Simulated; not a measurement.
# SnS2/SnS2 (1T bilayer): the gap up the ladder of methods

Which level of theory is worth its cost for the gap of SnS2/SnS2 (1T bilayer)?

Main program and level: unnamed code; density functionals, hybrids and G0W0, plane waves, PAW.

Most raw output is cut from this account.

## (1) The starting structure

The cell holds 6 atoms: 2 Sn and 4 S. Cell: a = 3.627 Å, b = 3.627 Å, c = 40.500 Å, α = 90.0°, β = 90.0°, γ = 120.0°. Regions: layer 1 (SnS2), 3 atoms (1 Sn and 2 S); layer 2 (SnS2), 3 atoms (1 Sn and 2 S). Vacuum lies along c.

The structure was relaxed with LDA. The runs that relaxed it are not among those shown. The Coulomb interaction is cut off across the vacuum.

## (2) LDA on the 6×6×1 mesh

Levels along a band path, at the cheap level, show where the edges lie and whether the meshes to come will hold them.

This step: DFT, LDA, plane waves, PAW; PAW set soft_1.

The input, input.yaml:

```yaml
crystal:
  lattice:
    - [3.6265353099, 0.0, 0.0]
    - [-1.813267655, 3.1406717061, 0.0]
    - [0.0, 0.0, 40.5]
  atoms:
    - { symbol: Sn, position: [0.0, 0.0, 0.4294629998] }
    - { symbol: S, position: [0.3333333333, 0.6666666667, 0.4657280877] }
    - { symbol: S, position: [0.6666666667, 0.3333333333, 0.393378664] }
    - { symbol: Sn, position: [0.6666666667, 0.3333333333, 0.5704848011] }
    - { symbol: S, position: [0.3333333333, 0.6666666667, 0.606621336] }
    - { symbol: S, position: [0.0, 0.0, 0.5342433797] }
  periodic: [true, true, false]
kpoints:
  mp_grid: { grid: [6, 6, 1] }
  band_path:
    path:
      - [0, 0, 0]
      - [0.5, 0, 0]
      - [0.3333333333333, 0.3333333333333, 0]
      - [0, 0, 0]
    npoints: 10
hamiltonian:
  xc: lda
  pseudopotentials: { kind: paw, paw: { folder: soft_1 }, xc_functional: pbe }
scf:
  occupations: { method: fermi_dirac, width: 0.02 }
  n_extra_bands: 6
output:
  eigenvalues: true
  write_density: true
  write_potential: true
  elf: true
  volumetric_format: npy
```

Started as:

```sh
> dft run input.yaml --threads 4 --pin off --max-ram 17510MiB --backend cpu --events-out ev --progress --plain --runs-dir out
```

The job ended after 10 s (4 threads of Arm Neoverse V1, shared host; peak memory 0.76 GiB).

Numbers from this step:

```yaml
filled_bands: 26
gap: 1.311 eV
valence_top_at: k = (0.150, 0.000, 0.000)
conduction_bottom_at: M
least_direct_gap: 1.542 eV
cell_height: 40.5 Å
thickness_between_outer_atoms: 8.636 Å
ionisation_potential_top_face: 6.851 eV
electron_affinity_top_face: 5.540 eV
```

The gap is indirect, with the least direct gap 0.23 eV higher.

## (3) LDA+SOC on the 6×6×1 mesh

The many-body steps leave out spin-orbit coupling, so its effect is taken from a two-component run, with twice the bands.

This step: DFT, LDA with spin-orbit coupling, plane waves, PAW; PAW set soft_1.

input.yaml, the sections that differ from step 2:

```yaml
kpoints:
  mp_grid: { grid: [6, 6, 1] }
  band_path:
    path:
      - [0.0, 0.0, 0.0]
      - [0.5, 0.0, 0.0]
      - [0.3333333333, 0.3333333333, 0.0]
      - [0.15, 0.0, 0.0]
    npoints: 1
hamiltonian:
  xc: lda
  pseudopotentials: { kind: paw_fr, paw: { folder: soft_1 }, xc_functional: pbe }
scf:
  occupations: { method: fixed }
  n_extra_bands: 12
magnetization:
  noncollinear: true
  spin_orbit: true
# crystal, output: as in step 2
```

Wall time 43 s (4 threads); peak memory 2.1 GiB; 2.8 min of CPU time.

Numbers from this step:

```
gap                             : 1.313 eV
valence top at                  : k = (0.150, 0.000, 0.000)
conduction bottom at            : M
least direct gap                : 1.545 eV
cell height                     : 40.5 Å
thickness between outer atoms   : 8.636 Å
ionisation potential (top face) : 6.846 eV
electron affinity (top face)    : 5.534 eV
```

The gap is that of LDA.

## (4) HSE06 on the 6×6×1 mesh

HSE06 mixes in a quarter of exact exchange at short range. Exchange couples all pairs of k points, which makes a full band path dear, so levels are read on the mesh and at chosen points.

This step: DFT, HSE06, plane waves, PAW; PAW set soft_1.

input.yaml: that of step 3 with these lines changed.

```diff
@@ -23,15 +23,8 @@
 hamiltonian:
-  xc: lda
-  pseudopotentials: { kind: paw_fr, paw: { folder: soft_1 }, xc_functional: pbe }
+  xc: hse06
+  pseudopotentials: { kind: paw, paw: { folder: soft_1 } }
 scf:
   occupations: { method: fixed }
-  n_extra_bands: 12
-magnetization:
-  noncollinear: true
-  spin_orbit: true
+  n_extra_bands: 6
 output:
   eigenvalues: true
-  write_density: true
-  write_potential: true
-  elf: true
-  volumetric_format: npy
```

Elapsed: 3.1 min, on 4 threads; peak memory 6.8 GiB.

Numbers from this step:

```
gap                             : 2.315 eV
valence top at                  : k = (0.150, 0.000, 0.000)
conduction bottom at            : M
least direct gap                : 2.567 eV
ionisation potential (top face) : 7.308 eV
electron affinity (top face)    : 4.994 eV
```

The gap stands +1.00 eV against LDA.

## (5) G0W0@LDA, 6×6×1 mesh, 680 empty bands, screening to 75 eV, PAW set soft_1 files

Now the one-shot GW correction: screening in the RPA, then the self-energy of the levels asked for. This step takes PAW set soft_1 files.

This step: G0W0 on LDA, plane waves, PAW; PAW set soft_1.

input.yaml: that of step 4 with these lines changed.

```diff
@@ -15,16 +15,13 @@
   mp_grid: { grid: [6, 6, 1] }
-  band_path:
-    path:
-      - [0.0, 0.0, 0.0]
-      - [0.5, 0.0, 0.0]
-      - [0.3333333333, 0.3333333333, 0.0]
-      - [0.15, 0.0, 0.0]
-    npoints: 1
 hamiltonian:
-  xc: hse06
-  pseudopotentials: { kind: paw, paw: { folder: soft_1 } }
+  xc: lda
+  pseudopotentials: { kind: paw, paw: { folder: soft_1 }, xc_functional: pbe }
 scf:
   occupations: { method: fixed }
-  n_extra_bands: 6
-output:
-  eigenvalues: true
+  convergence: { dr2_threshold: 1.0e-10 }
+gw:
+  n_empty_bands: 680
+  ecut_chi: 75.0
+  qp_bands: [v2, c2]
+  qp_kpoints: band_edges
+  screening: { model: contour_deformation }
```

It took 20 min on 4 threads; peak memory 9 GiB.

This step gave:

| Item | Value |
| --- | --- |
| bands summed | 706 |
| plane waves in the screening matrix | 723 |
| G0W0 gap on the mesh | 2.412 eV |
| k of the valence top | 0, 0.1667, 0 |
| k of the conduction bottom | 0, -0.5, 0 |
| starting gap on the mesh | 1.312 eV |
| least direct G0W0 gap on the computed points | 2.672 eV |

The gap on the mesh goes from 1.31 eV to 2.41 eV, a correction of +1.10 eV. Between the two edge states, bare exchange in place of the xc potential would open the gap by 5.97 eV, and correlation takes back 4.87 eV.

## (6) The ladder

Times are wall times on 4 threads of Arm Neoverse V1, shared host, good to a factor of about two. G0W0 rows are gaps on the mesh, lowered by the amount that the mesh misses the start's edges, a rough step that assumes the same correction there, and left as they are where G0W0 moved an edge. Each GW time includes its own self-consistent start, and the row with a band path holds that path's cost.

```csv
level,mesh,"empty bands, cutoff",gap (eV),least direct gap (eV),time
LDA,6×6×1,-,1.31,1.54,10 s
LDA+SOC,6×6×1,-,1.31,1.54,43 s
HSE06,6×6×1,-,2.31,2.57,3.1 min
G0W0@LDA,6×6×1,"680, 75 eV",2.41,-,20 min
```

## (7) Summary of results

```yaml
lda: 1.31 eV
lda_soc: 1.31 eV
hse06: 2.31 eV
g0w0_lda: 2.41 eV (706 bands)
how_g0w0_is_read: gap on the mesh, lowered by the amount that the mesh misses the start's edges, a rough step that assumes the same correction there
known_limits: not at the basis limit; coarse mesh for a sheet; no spin-orbit coupling
```

What this shows: The lowest rung within 0.25 eV of G0W0@LDA is HSE06 (2.31 eV). Of the functionals, HSE06 lies nearest G0W0@LDA (−0.10 eV), at 0.16 times its time. Spin-orbit coupling changes the LDA gap by +0.001 eV; only rows marked SOC hold it. Bands and cutoff are finite, so the gap is not at the basis limit. The miss can reach some tenths of an eV and take either sign; the mesh is an error of its own. The mesh in the plane is coarse for a sheet; gap and any exciton binding can still move on denser ones.

[Paths, hosts, dates, memory and timing lines, banners, echoed tables and standing remarks are left out of the program output.]

[Logs are printed without paths, hosts, clocks, repeated set-up lines and the standing remarks that a program may print on its own settings, such as how far it seeks lower states.]

[Runs of the session that timed out or met a known fault of the program may be left out.]

[Cells called generated may have been cut or substituted from an entry of the Crystallography Open Database or the Materials Project.]

[Hosts, paths, dates, database ids (printed as entryN), source tags and the programs' standing remarks are cut or masked in the printed files.]
